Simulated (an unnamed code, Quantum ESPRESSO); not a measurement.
# GeCl2 (invented, CdI2 type): band edges in two programs, part 2 of 4

Wanted: the same band-edge quantities of GeCl2 (invented, CdI2 type) from two programs at one cell.

Quantum ESPRESSO 7.5 and the unnamed code; DFT PBEsol, scalar-relativistic, plane waves, GBRV ultrasoft pseudopotentials (the session's first sound run).

So far, gap on the ground-state mesh (eV): step 2 (ground state, Quantum ESPRESSO) 2.34.

## Step 3: Bands over the whole zone, Quantum ESPRESSO

Transport needs the bands over the whole zone. They are solved at fixed density on 18×18×8 points, with empty bands.

The input, nscf.in:

```
&CONTROL
  verbosity = 'high'
  calculation = 'nscf'
  prefix      = 'x'
  outdir      = './tmp'
  pseudo_dir  = './pseudo'
/
&SYSTEM
  nbnd = 23
  ibrav       = 0
  nat         = 3
  ntyp        = 2
  ecutwfc     = 45.0
  ecutrho     = 270.0
  occupations = 'fixed'
/
&ELECTRONS
  diago_full_acc = .true.
  diago_thr_init = 1.0d-9
  conv_thr         = 1.0d-12
  mixing_beta      = 0.7
  electron_maxstep = 100
/
ATOMIC_SPECIES
 Ge     72.6300  Ge.upf
 Cl     35.4500  Cl.upf
CELL_PARAMETERS angstrom
     3.851353676    0.000000000    0.000000000
    -1.925676838    3.335370122    0.000000000
     0.000000000    0.000000000    6.236632778
ATOMIC_POSITIONS crystal
 Ge     0.000000000   0.000000000   0.000000000
 Cl     0.333333333   0.666666667   0.235286238
 Cl     0.666666667   0.333333333   0.764713762
K_POINTS automatic
 18 18 8 0 0 0
```

The run is started by

```
OMP_NUM_THREADS=1 mpirun -n 4 pw.x -nk 4 -in nscf.in > nscf.out
```

Output:

```text
[banner, memory and clock lines left out]
Program PWSCF v.7.5

     Atomic positions and unit cell read from directory:
     ./tmp/x.save/

     Message from routine setup:
     using ibrav=0 with symmetry is DISCOURAGED, use correct ibrav instead

     G-vector sticks info

     bravais-lattice index     =            0
     lattice parameter (alat)  =       7.2780  a.u.
     unit-cell volume          =     540.6351 (a.u.)^3
     number of atoms/cell      =            3
     number of atomic types    =            2
     number of electrons       =        28.00
     number of Kohn-Sham states=           23
     kinetic-energy cutoff     =      45.0000  Ry
     charge density cutoff     =     270.0000  Ry
     Exchange-correlation= SLA  PW   PSX  PSC
                           (   1   4  10   8   0   0   0)

     celldm(1)=   7.278004  celldm(2)=   0.000000  celldm(3)=   0.000000
     celldm(4)=   0.000000  celldm(5)=   0.000000  celldm(6)=   0.000000

     crystal axes: (cart. coord. in units of alat)
               a(1) = (   1.000000   0.000000   0.000000 )
               a(2) = (  -0.500000   0.866025   0.000000 )
               a(3) = (   0.000000   0.000000   1.619335 )

     reciprocal axes: (cart. coord. in units 2 pi/alat)
               b(1) = (  1.000000  0.577350 -0.000000 )
               b(2) = (  0.000000  1.154701  0.000000 )
               b(3) = (  0.000000 -0.000000  0.617537 )

     PseudoPot. # 1 for Ge read from file:
     ./pseudo/Ge.upf
     Pseudo is Ultrasoft + core correction, Zval = 14.0
     Using radial grid of  873 points,  6 beta functions with:
                l(1) =   0
                l(2) =   0
                l(3) =   1
                l(4) =   1
                l(5) =   2
                l(6) =   2
     Q(r) pseudized with  8 coefficients,  rinner =    1.400   1.400   1.400
                                                       1.400   1.400

     PseudoPot. # 2 for Cl read from file:
     ./pseudo/Cl.upf
     Pseudo is Ultrasoft + core correction, Zval =  7.0
     Using radial grid of  909 points,  6 beta functions with:
                l(1) =   0
                l(2) =   0
                l(3) =   1
                l(4) =   1
                l(5) =   2
                l(6) =   2
     Q(r) pseudized with  8 coefficients,  rinner =    1.300   1.300   1.300
                                                       1.300   1.300

     atomic species   valence    mass     pseudopotential
     Ge               14.00    72.63000     Ge( 1.00)
     Cl                7.00    35.45000     Cl( 1.00)

     12 Sym. Ops., with inversion, found

   Cartesian axes

     site n.     atom                  positions (alat units)
         1        Ge     tau(   1) = (   0.0000000   0.0000000   0.0000000  )
         2        Cl     tau(   2) = (  -0.0000000   0.5773503   0.3810073  )
         3        Cl     tau(   3) = (   0.5000000   0.2886751   1.2383280  )

   Crystallographic axes

     site n.     atom                  positions (cryst. coord.)
         1        Ge     tau(   1) = (  0.0000000  0.0000000  0.0000000  )
         2        Cl     tau(   2) = (  0.3333333  0.6666667  0.2352862  )
         3        Cl     tau(   3) = (  0.6666667  0.3333333  0.7647138  )

     number of k points=   266
                       cart. coord. in units 2pi/alat
        k(    1) = (   0.0000000   0.0000000   0.0000000), wk =   0.0007716
        k(    2) = (   0.0000000   0.0000000   0.0771922), wk =   0.0015432
        k(    3) = (   0.0000000   0.0000000   0.1543843), wk =   0.0015432
        k(    4) = (   0.0000000   0.0000000   0.2315765), wk =   0.0015432
        k(    5) = (   0.0000000   0.0000000  -0.3087687), wk =   0.0007716
        k(    6) = (   0.0000000   0.0641500   0.0000000), wk =   0.0046296
        [...]

                       cryst. coord.
        k(    1) = (   0.0000000   0.0000000   0.0000000), wk =   0.0007716
        k(    2) = (   0.0000000   0.0000000   0.1250000), wk =   0.0015432
        k(    3) = (   0.0000000   0.0000000   0.2500000), wk =   0.0015432
        k(    4) = (   0.0000000   0.0000000   0.3750000), wk =   0.0015432
        k(    5) = (   0.0000000   0.0000000  -0.5000000), wk =   0.0007716
        k(    6) = (   0.0000000   0.0555556   0.0000000), wk =   0.0046296
        [...]

     Dense  grid:    40411 G-vectors     FFT dimensions: (  40,  40,  64)

     Smooth grid:    21951 G-vectors     FFT dimensions: (  32,  32,  54)

     The potential is recalculated from file :
     ./tmp/x.save/charge-density

     negative rho (up, down):  2.997E-02 0.000E+00
     Starting wfcs are   17 randomized atomic wfcs +    6 random wfcs

     Band Structure Calculation
     Davidson diagonalization with overlap

     Computing kpt #:     1  of    67 on this pool

     Computing kpt #:     2  of    67 on this pool

     Computing kpt #:     3  of    67 on this pool

     Computing kpt #:     4  of    67 on this pool

     Computing kpt #:     5  of    67 on this pool

     Computing kpt #:     6  of    67 on this pool

     Computing kpt #:     7  of    67 on this pool

     Computing kpt #:     8  of    67 on this pool

     Computing kpt #:     9  of    67 on this pool

     Computing kpt #:    10  of    67 on this pool

     Computing kpt #:    11  of    67 on this pool

     Computing kpt #:    12  of    67 on this pool

     Computing kpt #:    13  of    67 on this pool

     Computing kpt #:    14  of    67 on this pool

     Computing kpt #:    15  of    67 on this pool

     Computing kpt #:    16  of    67 on this pool

[...]
Computing kpt #:    60  of    67 on this pool

     Computing kpt #:    61  of    67 on this pool

     Computing kpt #:    62  of    67 on this pool

     Computing kpt #:    63  of    67 on this pool

     Computing kpt #:    64  of    67 on this pool

     Computing kpt #:    65  of    67 on this pool

     Computing kpt #:    66  of    67 on this pool

     Computing kpt #:    67  of    67 on this pool

     ethr =  1.00E-09,  avg # of iterations = 41.6

     End of band structure calculation

          k = 0.0000 0.0000 0.0000 (  2767 PWs)   bands (ev):

   -21.0884 -21.0884 -21.0874 -21.0821 -21.0821 -12.1838 -11.3783  -3.8820
     0.7950   0.7950   0.8369   0.8369   1.1898   1.7660   5.3290   6.7864
     6.7864  10.4248  12.1893  12.3144  12.3144  13.7320  14.0482

          k = 0.0000 0.0000 0.0772 (  2749 PWs)   bands (ev):

   -21.0884 -21.0884 -21.0874 -21.0821 -21.0821 -12.1741 -11.3920  -3.8577
     0.7849   0.7849   0.8485   0.8485   1.0100   1.9370   5.3091   6.7753
     6.7753  10.5092  12.1260  12.2652  12.2652  13.8267  14.1434

          k = 0.0000 0.0000 0.1544 (  2761 PWs)   bands (ev):

   -21.0884 -21.0884 -21.0874 -21.0821 -21.0821 -12.1493 -11.4262  -3.7975
     0.7262   0.7694   0.7694   0.8675   0.8675   2.1994   5.2600   6.7489
     6.7489  10.7448  11.9779  12.1570  12.1570  13.9665  14.4023

          k = 0.0000 0.0000 0.2316 (  2773 PWs)   bands (ev):

   -21.0884 -21.0884 -21.0874 -21.0821 -21.0821 -12.1221 -11.4628  -3.7350
     0.5113   0.7586   0.7586   0.8819   0.8819   2.3928   5.2090   6.7229
     6.7229  11.0771  11.7767  12.0604  12.0604  13.6904  14.3511

     [... levels at further points cut ...]
          k =-0.2778 0.5453-0.2316 (  2756 PWs)   bands (ev):

   -21.0935 -21.0909 -21.0827 -21.0807 -21.0789 -11.3245 -11.2593  -4.6323
    -1.3243  -1.1752  -0.6550   0.8296   0.9443   2.7821   7.0814   7.2418
     7.7768  11.1740  11.7295  12.1945  13.0213  13.6011  14.0454

     highest occupied, lowest unoccupied level (ev):     2.8450    5.1873

     XML data file, pseudopotentials, collected wavefunctions
```

This step gave:

* gap on the band mesh: 2.342 eV

## Step 4: Effective masses, Quantum ESPRESSO

Central differences along 13 directions give the curvature at each extremum. Two step lengths are used, which the caption names.

bands.in, as its differences from nscf.in of step 3:

```diff
@@ -2,3 +2,3 @@
   verbosity = 'high'
-  calculation = 'nscf'
+  calculation = 'bands'
   prefix      = 'x'
@@ -34,3 +34,12 @@
  Cl     0.666666667   0.333333333   0.764713762
-K_POINTS automatic
- 18 18 8 0 0 0
+K_POINTS crystal
+ 159
+   0.000000000  0.000000000 -0.500000000 1
+   0.024518479 -0.012259240 -0.500000000 1
+   0.000000000  0.021233626 -0.500000000 1
+   0.000000000  0.000000000 -0.460296363 1
+   0.017337183  0.006345849 -0.500000000 1
+   0.017337183 -0.023683032 -0.500000000 1
+   0.017337183 -0.008668591 -0.471925289 1
+   0.017337183 -0.008668591 -0.528074711 1
+      [... 151 more points cut here ...]
```

The run is started by

```
OMP_NUM_THREADS=1 mpirun -n 4 pw.x -nk 4 -in bands.in > bands.out
```

Output:

```text
[banner, memory and clock lines left out]
Program PWSCF v.7.5

     Atomic positions and unit cell read from directory:
     ./tmp/x.save/

     Message from routine setup:
     using ibrav=0 with symmetry is DISCOURAGED, use correct ibrav instead

     G-vector sticks info

     bravais-lattice index     =            0
     lattice parameter (alat)  =       7.2780  a.u.
     unit-cell volume          =     540.6351 (a.u.)^3
     number of atoms/cell      =            3
     number of atomic types    =            2
     number of electrons       =        28.00
     number of Kohn-Sham states=           23
     kinetic-energy cutoff     =      45.0000  Ry
     charge density cutoff     =     270.0000  Ry
     Exchange-correlation= SLA  PW   PSX  PSC
                           (   1   4  10   8   0   0   0)

     celldm(1)=   7.278004  celldm(2)=   0.000000  celldm(3)=   0.000000
     celldm(4)=   0.000000  celldm(5)=   0.000000  celldm(6)=   0.000000

     crystal axes: (cart. coord. in units of alat)
               a(1) = (   1.000000   0.000000   0.000000 )
               a(2) = (  -0.500000   0.866025   0.000000 )
               a(3) = (   0.000000   0.000000   1.619335 )

     reciprocal axes: (cart. coord. in units 2 pi/alat)
               b(1) = (  1.000000  0.577350 -0.000000 )
               b(2) = (  0.000000  1.154701  0.000000 )
               b(3) = (  0.000000 -0.000000  0.617537 )

     PseudoPot. # 1 for Ge read from file:
     ./pseudo/Ge.upf
     Pseudo is Ultrasoft + core correction, Zval = 14.0
     Using radial grid of  873 points,  6 beta functions with:
                l(1) =   0
                l(2) =   0
                l(3) =   1
                l(4) =   1
                l(5) =   2
                l(6) =   2
     Q(r) pseudized with  8 coefficients,  rinner =    1.400   1.400   1.400
                                                       1.400   1.400

     PseudoPot. # 2 for Cl read from file:
     ./pseudo/Cl.upf
     Pseudo is Ultrasoft + core correction, Zval =  7.0
     Using radial grid of  909 points,  6 beta functions with:
                l(1) =   0
                l(2) =   0
                l(3) =   1
                l(4) =   1
                l(5) =   2
                l(6) =   2
     Q(r) pseudized with  8 coefficients,  rinner =    1.300   1.300   1.300
                                                       1.300   1.300

     atomic species   valence    mass     pseudopotential
     Ge               14.00    72.63000     Ge( 1.00)
     Cl                7.00    35.45000     Cl( 1.00)

     12 Sym. Ops., with inversion, found

   Cartesian axes

     site n.     atom                  positions (alat units)
         1        Ge     tau(   1) = (   0.0000000   0.0000000   0.0000000  )
         2        Cl     tau(   2) = (  -0.0000000   0.5773503   0.3810073  )
         3        Cl     tau(   3) = (   0.5000000   0.2886751   1.2383280  )

   Crystallographic axes

     site n.     atom                  positions (cryst. coord.)
         1        Ge     tau(   1) = (  0.0000000  0.0000000  0.0000000  )
         2        Cl     tau(   2) = (  0.3333333  0.6666667  0.2352862  )
         3        Cl     tau(   3) = (  0.6666667  0.3333333  0.7647138  )

     number of k points=   159
                       cart. coord. in units 2pi/alat
        k(    1) = (   0.0000000   0.0000000  -0.3087687), wk =   0.0125786
        k(    2) = (   0.0245185  -0.0000000  -0.3087687), wk =   0.0125786
        k(    3) = (   0.0000000   0.0245185  -0.3087687), wk =   0.0125786
        k(    4) = (   0.0000000   0.0000000  -0.2842502), wk =   0.0125786
        k(    5) = (   0.0173372   0.0173372  -0.3087687), wk =   0.0125786
        k(    6) = (   0.0173372  -0.0173372  -0.3087687), wk =   0.0125786
        [...]

                       cryst. coord.
        k(    1) = (   0.0000000   0.0000000  -0.5000000), wk =   0.0125786
        k(    2) = (   0.0245185  -0.0122592  -0.5000000), wk =   0.0125786
        k(    3) = (   0.0000000   0.0212336  -0.5000000), wk =   0.0125786
        k(    4) = (   0.0000000   0.0000000  -0.4602964), wk =   0.0125786
        k(    5) = (   0.0173372   0.0063458  -0.5000000), wk =   0.0125786
        k(    6) = (   0.0173372  -0.0236830  -0.5000000), wk =   0.0125786
        [...]

     Dense  grid:    40411 G-vectors     FFT dimensions: (  40,  40,  64)

     Smooth grid:    21951 G-vectors     FFT dimensions: (  32,  32,  54)

     The potential is recalculated from file :
     ./tmp/x.save/charge-density

     negative rho (up, down):  2.997E-02 0.000E+00
     Starting wfcs are   17 randomized atomic wfcs +    6 random wfcs

     Band Structure Calculation
     Davidson diagonalization with overlap

     Computing kpt #:     1  of    40 on this pool

     Computing kpt #:     2  of    40 on this pool

     Computing kpt #:     3  of    40 on this pool

     Computing kpt #:     4  of    40 on this pool

     Computing kpt #:     5  of    40 on this pool

     Computing kpt #:     6  of    40 on this pool

     Computing kpt #:     7  of    40 on this pool

     Computing kpt #:     8  of    40 on this pool

     Computing kpt #:     9  of    40 on this pool

     Computing kpt #:    10  of    40 on this pool

     Computing kpt #:    11  of    40 on this pool

     Computing kpt #:    12  of    40 on this pool

     Computing kpt #:    13  of    40 on this pool

     Computing kpt #:    14  of    40 on this pool

     Computing kpt #:    15  of    40 on this pool

     Computing kpt #:    16  of    40 on this pool

[...]
Computing kpt #:    33  of    40 on this pool

     Computing kpt #:    34  of    40 on this pool

     Computing kpt #:    35  of    40 on this pool

     Computing kpt #:    36  of    40 on this pool

     Computing kpt #:    37  of    40 on this pool

     Computing kpt #:    38  of    40 on this pool

     Computing kpt #:    39  of    40 on this pool

     Computing kpt #:    40  of    40 on this pool

     ethr =  1.00E-09,  avg # of iterations = 33.0

     End of band structure calculation

          k = 0.0000 0.0000-0.3088 (  2786 PWs)   bands (ev):

   -21.0884 -21.0884 -21.0874 -21.0821 -21.0821 -12.1099 -11.4789  -3.7084
     0.4318   0.7548   0.7548   0.8872   0.8872   2.4632   5.1873   6.7122
     6.7122  11.3437  11.5762  12.0231  12.0231  13.5089  14.4036

          k = 0.0245-0.0000-0.3088 (  2786 PWs)   bands (ev):

   -21.0885 -21.0884 -21.0874 -21.0821 -21.0821 -12.1075 -11.4777  -3.7112
     0.4314   0.7329   0.7410   0.8838   0.8941   2.4702   5.2048   6.7124
     6.7181  11.3239  11.5812  12.0081  12.0324  13.5209  14.3970

          k = 0.0000 0.0245-0.3088 (  2786 PWs)   bands (ev):

   -21.0885 -21.0884 -21.0874 -21.0821 -21.0821 -12.1075 -11.4777  -3.7112
     0.4314   0.7323   0.7417   0.8831   0.8946   2.4702   5.2048   6.7124
     6.7181  11.3239  11.5812  12.0081  12.0324  13.5209  14.3970

          k = 0.0000 0.0000-0.2843 (  2786 PWs)   bands (ev):

   -21.0884 -21.0884 -21.0874 -21.0821 -21.0821 -12.1112 -11.4771  -3.7113
     0.4400   0.7552   0.7552   0.8867   0.8867   2.4560   5.1896   6.7134
     6.7134  11.2975  11.6150  12.0270  12.0270  13.5282  14.3977

     [... levels at further points cut ...]
          k = 0.1909 0.2532-0.0283 (  2749 PWs)   bands (ev):

   -21.0928 -21.0878 -21.0850 -21.0826 -21.0793 -11.8242 -11.2575  -4.1812
    -0.7439  -0.5522   0.3884   0.6511   1.1067   2.6592   6.4671   6.8055
     7.4230  10.4303  10.9592  11.8776  13.4001  14.1541  14.6245

     XML data file, pseudopotentials, collected wavefunctions
```

This step gave:

```yaml
gap: 2.342 eV
least_direct_gap_at_the_extrema: 2.724 eV
```

Principal masses from central differences at 0.008 and 0.03 1/Å; none where several bands meet, where no mass tensor could be fitted or where the gap at the point is too small for a parabola; 0.04 and 0.08 1/Å away from Γ, extrapolated to zero step, since the plane-wave count jumps with k; further search points (duplicates, points on the flank of a listed extremum, points without a mass tensor) are left out. Band extrema:

```
      band  point      k1      k2   k3  valleys in the zone  degeneracy  E - E_VBM (eV)  direct gap there (eV)  m1 (m_e)  m2 (m_e)  m3 (m_e)  DOS mass of one valley (m_e)  conductivity mass (m_e)  non-parabolicity (1/eV)
conduction      A       0       0  0.5                    1           1           2.342                  2.724     0.345     0.345      2.62                         0.678                    0.486                        -
   valence      H  0.3333  0.3333  0.5                    2           1               0                  4.261      1.22      1.22      1.63                          1.34                     1.33                        -
```

Cartesian directions of the cell. Directional masses, by row:

```
      band  point  branch from the edge  offset from the edge (eV)  m along 100 (m_e)  m along 010 (m_e)  m along 001 (m_e)  m along 110 (m_e)  m along 101 (m_e)  m along 011 (m_e)  m along 111 (m_e)
conduction      A                     1                          0              0.345              0.345               2.62              0.345               0.61               0.61              0.486
   valence      H                     1                          0               1.22               1.22               1.63               1.22               1.39                1.4               1.33
```

The refined gap is 2.342 eV, within a few meV of the value on the ground-state mesh.

[end of part 2 of 4]

[Launcher and loader lines and one remark on files are left out of these logs.]

[Logs are printed without paths, hosts, clocks, repeated set-up lines and the standing remarks that a program may print on its own settings, such as how far it seeks lower states.]

[Hosts, paths, dates, database ids (printed as entryN), source tags and the programs' standing remarks are cut or masked in the printed files.]
